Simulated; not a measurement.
**HgSe (model cell, started as NiAs type): from the cell to its phonons**

Wanted: phonon frequencies of HgSe (model cell, started as NiAs type) and what follows from them.

Program: an electronic-structure code. Level of theory: DFT PBEsol, scalar-relativistic, plane waves, PAW; PAW set soft_1. Results are calculated unless marked as measured.

Most raw output is cut from this account.

The structure was built from a prototype and need not be the compound's stable phase.

## 1. Starting point

It takes space group P6_3/mmc (No. 194, hexagonal). The conventional cell has a = 4.115 Å, b = 4.115 Å, c = 6.585 Å, α = 90.00°, β = 90.00°, γ = 120.00°. Hg has 6 Se at 2.89 Å nearest. Se has 6 Hg at 2.89 Å nearest. Farther neighbours and most contacts between anions are not listed.

Coordinates:

```cif
data_structure
_symmetry_space_group_name_H-M 'P6_3/mmc'
_symmetry_Int_Tables_number 194
_cell_length_a 4.1154
_cell_length_b 4.1154
_cell_length_c 6.5846
_cell_angle_alpha 90.000
_cell_angle_beta 90.000
_cell_angle_gamma 120.000
_cell_volume 96.58
loop_
_atom_site_label
_atom_site_type_symbol
_atom_site_symmetry_multiplicity
_atom_site_Wyckoff_symbol
_atom_site_fract_x
_atom_site_fract_y
_atom_site_fract_z
_atom_site_occupancy
Hg1 Hg 2 a 0.00000 0.00000 0.00000 1
Se1 Se 2 c 0.33333 0.66667 0.25000 1
```

## 2. Relaxation

Harmonic phonons are second derivatives at a point where the forces vanish, and they are wanted at zero stress, so atoms and cell are relaxed first.

input.yaml

```yaml
crystal:
  lattice:
    - [4.11536, 0.0, 0.0]
    - [-2.05768, 3.56401, 0.0]
    - [0.0, 0.0, 6.58458]
  atoms:
    - { symbol: Hg, position: [0.0, 0.0, 0.0] }
    - { symbol: Hg, position: [0.0, 0.0, 0.5] }
    - { symbol: Se, position: [0.333333, 0.666667, 0.25] }
    - { symbol: Se, position: [0.666667, 0.333333, 0.75] }
kpoints:
  mp_grid: { grid: [12, 12, 6] }
hamiltonian:
  xc: pbesol
  pseudopotentials: { kind: paw, paw: { folder: soft_1 }, xc_functional: pbe }
scf:
  occupations: { method: gaussian, width: 0.1 }
output:
  forces: true
  stress: true
  eigenvalues: true
relax:
  adjacent_minimum: "off"
  f_tol: 0.005
  max_steps: 80
  cell: { stress_tol: 0.05 }
```

Launch:

```sh
> dft run input.yaml --threads 4 --pin off --max-ram 10240MiB --backend cpu --events-out ev --progress --plain --runs-dir out
```

Run time: 21 s. Hardware: 4 threads of Arm Neoverse V2, shared host; peak memory 0.57 GiB.

Step by step:

```
step  energy less that of the first step (eV)  largest force component (eV/Å)  pressure (GPa)  volume (Å³)
   1                                   0.0000                          0.0000           -1.82        96.58
   2                                  -0.0520                          0.0000            1.52        91.36
   3                                  -0.0628                          0.0000           -0.15        93.27
   4                                  -0.0630                          0.0000           -0.01        93.12
  5*                                  -0.0624                          0.0000           -0.01        93.12
```

Relaxation steps marked * repeat the geometry before them on a plane-wave basis chosen anew for their cell, so energy and pressure can jump there.

The run keeps the 24 symmetry operations that it works with, so distortions that break them were not tested.

```
conventional cell, symmetrised  before  after  change
                         a (Å)   4.115  3.965  -3.7 %
                         b (Å)   4.115  3.965  -3.7 %
                         c (Å)   6.585  6.841  +3.9 %
              volume (Å³/atom)   24.14  23.28  -3.6 %
```

Final coordinates:

```xyz
4
Lattice="3.9645 0.0000 0.0000 -1.9823 3.4334 0.0000 0.0000 0.0000 6.8414" Properties=species:S:1:pos:R:3 pbc="T T T"
Hg    0.0000    0.0000    0.0000
Hg    0.0000    0.0000    3.4207
Se    0.0000    2.2889    1.7103
Se    1.9823    1.1445    5.1310
```

This step gave:

```
pressure          : -0.01448 GPa
volume per atom   : 23.28 Å³
gap on the k-mesh : 0 eV
```

In this step the volume went from 24.14 to 23.28 Å³/atom.

## 3. Tight relaxation

Phonons need a cell at rest on their own settings, so the relaxation is repeated with tight tolerances on forces and stress on the k mesh and occupations of the first response run.

input.yaml

```yaml
crystal:
  lattice:
    - [3.9645394762, 0.0, 0.0]
    - [-1.9822697381, 3.4333919007, 0.0]
    - [0.0, 0.0, 6.8413965674]
  atoms:
    - { symbol: Hg, position: [0.0, 0.0, 0.0] }
    - { symbol: Hg, position: [0.0, 0.0, 0.5] }
    - { symbol: Se, position: [0.3333333333, 0.6666666667, 0.25] }
    - { symbol: Se, position: [0.6666666667, 0.3333333333, 0.75] }
kpoints:
  mp_grid: { grid: [12, 12, 6] }
hamiltonian:
  xc: pbesol
  pseudopotentials: { kind: paw, paw: { folder: soft_1 }, xc_functional: pbe }
scf:
  occupations: { method: methfessel_paxton, width: 0.2 }
output:
  forces: true
  stress: true
  eigenvalues: true
  write_density: true
  write_potential: true
  elf: true
  volumetric_format: npy
relax:
  adjacent_minimum: "off"
  f_tol: 0.001
  max_steps: 60
  cell: { stress_tol: 0.01 }
```

Run time: 14 s. Hardware: 4 threads; peak memory 0.57 GiB; 53 s of CPU time.

Little changed from the start: no atom moved by 0.005 Å and no cell edge by 0.1 %.

Numbers from this step:

- pressure: -1.86e-5 GPa
- volume per atom: 23.27 Å³

Electrostatic potential energy in the ac plane at fractional y = 1.000, with atoms of Hg within 0.2 Å of it. With pseudopotentials it is smooth inside the atoms' cores, unlike the true potential.

Ten even steps from '0' (-36 eV) to '9' (15 eV), each cell a mean:
```
00258999998410
01379999998621
44789999999864
78899999999988
99999999999999
99999999999999
99999999999999
88999999999998
56799999999875
12479999998632
00268999998410
00158999997300
00258999997410
11479999998631
34689999999864
78999999999988
99999999999999
99999999999999
99999999999999
88999999999998
55799999999875
12479999998632
00258999998410
00158999997400
```
Columns run along a (4.0 Å; values clipped at the 3rd and 97th percentile), rows up along c (6.8 Å). Atoms in or near the plane, at fractional coordinates: Hg at (0.00, 0.00), Hg at (0.00, 0.50).

Valence density in the ac plane at fractional y = 1.000, with atoms of Hg within 0.2 Å of it. It is the smooth field of the valence electrons, not physical close to the nuclei.

Values in e/Å³, 24 rows by 14 columns, each cell a mean:
```
13 10  5  1  0  0  0  0  0  0  0  2  6 11
 8  6  3  1  0  0  0  0  0  0  0  1  4  6
 2  2  1  0  0  0  0  0  0  0  0  0  1  2
 1  0  0  0  0  0  0  0  0  0  0  0  0  0
 0  0  0  0  0  0  0  0  0  0  0  0  0  0
 0  0  0  0  0  0  0  0  0  0  0  0  0  0
 0  0  0  0  0  0  0  0  0  0  0  0  0  0
 0  0  0  0  0  0  0  0  0  0  0  0  0  0
 1  1  1  0  0  0  0  0  0  0  0  0  1  1
 6  4  2  1  0  0  0  0  0  0  0  1  3  5
12  9  4  1  0  0  0  0  0  0  0  2  5 10
16 12  6  2  0  0  0  0  0  0  1  2  8 13
14 11  5  1  0  0  0  0  0  0  0  2  7 12
 7  5  2  1  0  0  0  0  0  0  0  1  3  6
 2  2  1  0  0  0  0  0  0  0  0  0  1  2
 1  0  0  0  0  0  0  0  0  0  0  0  0  0
 0  0  0  0  0  0  0  0  0  0  0  0  0  0
 0  0  0  0  0  0  0  0  0  0  0  0  0  0
 0  0  0  0  0  0  0  0  0  0  0  0  0  0
 0  0  0  0  0  0  0  0  0  0  0  0  0  0
 2  1  1  0  0  0  0  0  0  0  0  0  1  1
 5  4  2  1  0  0  0  0  0  0  0  1  2  4
12  9  4  1  0  0  0  0  0  0  0  2  6 10
16 12  6  2  0  0  0  0  0  0  1  2  8 13
```
Columns run along a (4.0 Å), rows up along c (6.8 Å). Atoms in or near the plane, at fractional coordinates: Hg at (0.00, 0.00), Hg at (0.00, 0.50).

ELF in the ac plane at fractional y = 1.000, with atoms of Hg within 0.2 Å of it. It is the smooth field of the valence electrons, not physical close to the nuclei.

Values, 24 rows by 14 columns, each cell a mean:
```
0.66 0.56 0.47 0.38 0.26 0.17 0.11 0.10 0.12 0.19 0.29 0.41 0.49 0.59
0.51 0.48 0.43 0.32 0.22 0.18 0.17 0.18 0.17 0.19 0.25 0.35 0.45 0.49
0.42 0.40 0.32 0.24 0.21 0.26 0.35 0.39 0.33 0.24 0.21 0.26 0.35 0.40
0.29 0.27 0.22 0.20 0.25 0.41 0.54 0.57 0.51 0.35 0.23 0.20 0.24 0.28
0.16 0.16 0.15 0.20 0.35 0.55 0.65 0.68 0.64 0.49 0.30 0.18 0.15 0.16
0.09 0.10 0.13 0.22 0.41 0.61 0.68 0.70 0.67 0.55 0.35 0.18 0.11 0.10
0.13 0.13 0.14 0.21 0.38 0.58 0.67 0.69 0.65 0.52 0.32 0.18 0.13 0.13
0.25 0.23 0.20 0.19 0.28 0.46 0.58 0.62 0.56 0.40 0.25 0.19 0.21 0.24
0.38 0.36 0.29 0.22 0.22 0.31 0.41 0.46 0.39 0.27 0.21 0.23 0.31 0.37
0.48 0.46 0.40 0.30 0.21 0.19 0.22 0.23 0.21 0.19 0.23 0.33 0.43 0.47
0.60 0.53 0.46 0.36 0.25 0.17 0.13 0.12 0.13 0.19 0.27 0.39 0.48 0.55
0.77 0.61 0.48 0.39 0.27 0.17 0.10 0.08 0.11 0.20 0.30 0.42 0.51 0.66
0.68 0.57 0.47 0.38 0.26 0.17 0.11 0.09 0.12 0.19 0.29 0.41 0.49 0.60
0.50 0.48 0.42 0.31 0.22 0.18 0.18 0.19 0.18 0.19 0.24 0.35 0.45 0.48
0.43 0.40 0.33 0.24 0.21 0.25 0.34 0.37 0.32 0.23 0.21 0.26 0.36 0.41
0.29 0.26 0.22 0.20 0.26 0.42 0.54 0.58 0.52 0.36 0.23 0.20 0.23 0.27
0.17 0.16 0.16 0.20 0.35 0.55 0.65 0.67 0.64 0.49 0.30 0.18 0.15 0.16
0.10 0.10 0.13 0.22 0.41 0.61 0.68 0.70 0.67 0.55 0.35 0.18 0.11 0.10
0.13 0.13 0.14 0.21 0.38 0.58 0.67 0.69 0.65 0.52 0.32 0.18 0.13 0.13
0.25 0.23 0.19 0.19 0.28 0.47 0.59 0.62 0.57 0.41 0.25 0.19 0.20 0.23
0.39 0.36 0.29 0.22 0.22 0.30 0.41 0.45 0.38 0.26 0.21 0.24 0.32 0.37
0.48 0.46 0.39 0.29 0.21 0.20 0.23 0.25 0.22 0.20 0.23 0.32 0.42 0.46
0.61 0.53 0.46 0.37 0.25 0.17 0.12 0.11 0.13 0.19 0.28 0.40 0.48 0.56
0.77 0.61 0.48 0.39 0.27 0.17 0.10 0.08 0.11 0.20 0.30 0.42 0.51 0.66
```
Columns run along a (4.0 Å), rows up along c (6.8 Å). Atoms in or near the plane, at fractional coordinates: Hg at (0.00, 0.00), Hg at (0.00, 0.50).

The forces vanish by symmetry and the pressure is 0.000 GPa, within the tolerances set. The cell now holds 23.27 Å³/atom.

## 4. Modes at Γ

The zone centre comes first: it holds the modes that light can see, as far as symmetry allows. No field response is asked, since the mesh shows no gap.

input.yaml, the sections that differ from step 3:

```yaml
crystal:
  lattice:
    - [3.9637166723, 0.0, 0.0]
    - [-1.9818583362, 3.4326793316, 0.0]
    - [0.0, 0.0, 6.8417524942]
  atoms:
    - { symbol: Hg, position: [0.0, 0.0, 0.0] }
    - { symbol: Hg, position: [0.0, 0.0, 0.5] }
    - { symbol: Se, position: [0.3333333333, 0.6666666667, 0.25] }
    - { symbol: Se, position: [0.6666666667, 0.3333333333, 0.75] }
output:
  eigenvalues: true
phonons:
  method: dfpt
# kpoints, hamiltonian, scf: as in step 3
# relax: removed
```

It took 2.1 min on 4 threads; peak memory 2.6 GiB; 7.8 min of CPU time.

This step gave:

| Property | Result |
| --- | --- |
| sum-rule residual before enforcement | 7.24e-5 eV/Å² |
| point group | 6/mmm |
| highest optical mode at the zone centre (no LO-TO term) | 128.9 cm⁻¹ |
| lowest optical zone-centre mode | 45.72 cm⁻¹ |

Patterns of degenerate modes are one choice out of their space. The modes at Γ (shares of kinetic energy by element, %):

```
mode  frequency (cm⁻¹)  symmetry  Hg %  Se %
   1               0.0  acoustic    72    28
   2               0.0  acoustic    72    28
   3               0.0  acoustic    72    28
   4              45.7       E2g     0   100
   5              45.7       E2g     0   100
   6              50.1       E2u   100     0
   7              50.1       E2u   100     0
   8              85.0       A2u    28    72
   9              97.7       E1u    28    72
  10              97.7       E1u    28    72
  11             105.0       B2u   100     0
  12             128.9       B1g     0   100
```

Displacements in mode 4 (45.7 cm⁻¹), the largest set to 1:
```
Hg1  0.00  0.00  0.00
Hg2  0.00  0.00  0.00
Se3 -0.01  1.00  0.00
Se4  0.01 -1.00  0.00
```

Displacements in mode 9 (97.7 cm⁻¹), the largest set to 1:
```
Hg1  0.00 -0.39  0.00
Hg2  0.00 -0.39  0.00
Se3  0.00  1.00  0.00
Se4  0.00  1.00  0.00
```

Before it was imposed, the acoustic sum rule was missed by 7.2e-5 eV/Å². Small misses are needed for a sound result but don't prove that mesh and cutoff are converged. The lowest optical mode is real, 45.7 cm⁻¹.

## 5. The dispersion

Stability and thermal properties need the whole zone. Linear response on a 3×3×2 q mesh gives force constants as far as a supercell of that size would.

Changes to input.yaml since step 4:

```diff
@@ -21 +21,9 @@
   method: dfpt
+  qmesh: [3, 3, 2]
+  temperatures: { t_max: 1000, t_step: 50 }
+  qpath:
+    path:
+      - [[0.0, 0.0, 0.0], [0.5, 0.0, 0.0], [0.33333333, 0.33333333, 0.0], [0.0, 0.0, 0.0], [0.0, 0.0, 0.5], [0.5, 0.0, 0.5], [0.33333333, 0.33333333, 0.5], [0.0, 0.0, 0.5]]
+      - [[0.5, 0.0, 0.5], [0.5, 0.0, 0.0]]
+      - [[0.33333333, 0.33333333, 0.5], [0.33333333, 0.33333333, 0.0]]
+    npoints: 10
```

The job ended after 14 min (4 threads; peak memory 3.9 GiB).

This step gave:

* sum-rule residual before enforcement: 7.30e-5 eV/Å²
* lowest frequency on the path: -52.34 cm⁻¹
* highest frequency on the path or at a solved wavevector: 156.3 cm⁻¹
* lowest mode on the q mesh (acoustic modes at Γ apart): -49.67 cm⁻¹

Frequencies (cm⁻¹) solved at each irreducible wavevector; negative means imaginary. Frequencies by wavevector, by row:

```
q in reciprocal lattice units  star  mode 1  mode 2  mode 3  mode 4  mode 10  mode 11  mode 12
                        0 0 0     1       0       0       0    45.7     97.7      105    128.9
                     0 0 -0.5     1    -8.8    -8.8    -8.8    -8.8     81.2      116      116
                   0 0.3333 0     6   -49.7    24.7    37.1    45.9    125.1    132.9    143.2
                0 0.3333 -0.5     6    35.3    35.3    43.7    43.7     94.4    138.8    138.8
              0.3333 0.3333 0     2    49.8    50.9    50.9    54.6    128.2    128.2      139
           0.3333 0.3333 -0.5     2   -44.6   -44.6    43.2    43.2    135.1    149.4    149.4
```

Interpolated from a 3×3×2 q mesh. Phonon branches along the path, in cm⁻¹:

```
    point  branch 1  branch 2  branch 3  branch 4  branch 9  branch 10  branch 11  branch 12
        Γ         0         0         0        46        98         98        105        129
  halfway       -39        21        37        48       113        114        130        134
        M       -52        26        41        41       126        129        136        156
  halfway       -17        44        45        49       118        126        136        151
        K        50        51        51        55       126        128        128        139
  halfway       -42        32        49        55       105        122        132        137
        Γ         0         0         0        46        98         98        105        129
  halfway        -9        -9        25        25        93         96         96        127
        A        -9        -9        -9        -9        81         81        116        116
  halfway        29        29        39        39        98         98        125        125
        L        40        40        50        50        99         99        153        153
  halfway        19        19        41        41       123        123        151        151
        H       -45       -45        43        43       135        135        149        149
  halfway        29        29        42        42       119        119        123        123
        A        -9        -9        -9        -9        81         81        116        116
jump to L        40        40        50        50        99         99        153        153
  halfway       -20        31        44        47       111        119        146        155
        M       -52        26        41        41       126        129        136        156
jump to H       -45       -45        43        43       135        135        149        149
  halfway        34        34        49        51       130        138        142        142
        K        50        51        51        55       126        128        128        139
```

The phonon density of states has structure finer than the step of the table below, so its rows give means over 5 cm⁻¹, whole bins alone (the curve runs from -53 to 157 cm⁻¹). Peaks (cm⁻¹: height): 45.0: 0.174, 57.0: 0.199, 77.0: 0.185, 125.0: 0.118, 149.0: 0.0973.

Tetrahedra on a 18×18×10 mesh, mean over bins of 2 cm-1. Interpolated from a 3×3×2 q mesh. The phonon density of states by wavenumber; means over each step:

wavenumber (cm⁻¹), phonon density of states (1/cm⁻¹/cell) and a bar:
```
      -50      0.004 
      -45      0.010 #
      -40      0.017 ##
      -35      0.023 ###
      -30      0.017 ##
      -25      0.010 #
      -20      0.008 #
      -15      0.007 #
      -10      0.007 #
       -5      0.008 #
        0      0.009 #
        5      0.010 #
       10      0.014 ##
       15      0.019 ###
       20      0.029 #####
       25      0.050 #########
       30      0.080 ##############
       35      0.100 ##################
       40      0.127 #######################
       45      0.164 ##############################
       50      0.113 ####################
       55      0.124 #######################
       60      0.149 ###########################
       65      0.075 #############
       70      0.064 ###########
       75      0.117 #####################
       80      0.102 ##################
       85      0.061 ###########
       90      0.059 ##########
       95      0.041 #######
      100      0.060 ###########
      105      0.063 ###########
      110      0.061 ###########
      115      0.063 ###########
      120      0.070 ############
      125      0.103 ###################
      130      0.096 #################
      135      0.064 ###########
      140      0.047 ########
      145      0.057 ##########
      150      0.076 ##############
```

(Part 1 of 2 ends here.)

[Logs are printed without paths, hosts, clocks, repeated set-up lines and the standing remarks that a program may print on its own settings, such as how far it seeks lower states.]

[Hosts, paths, dates, database ids (printed as entryN), source tags and the programs' standing remarks are cut or masked in the printed files.]
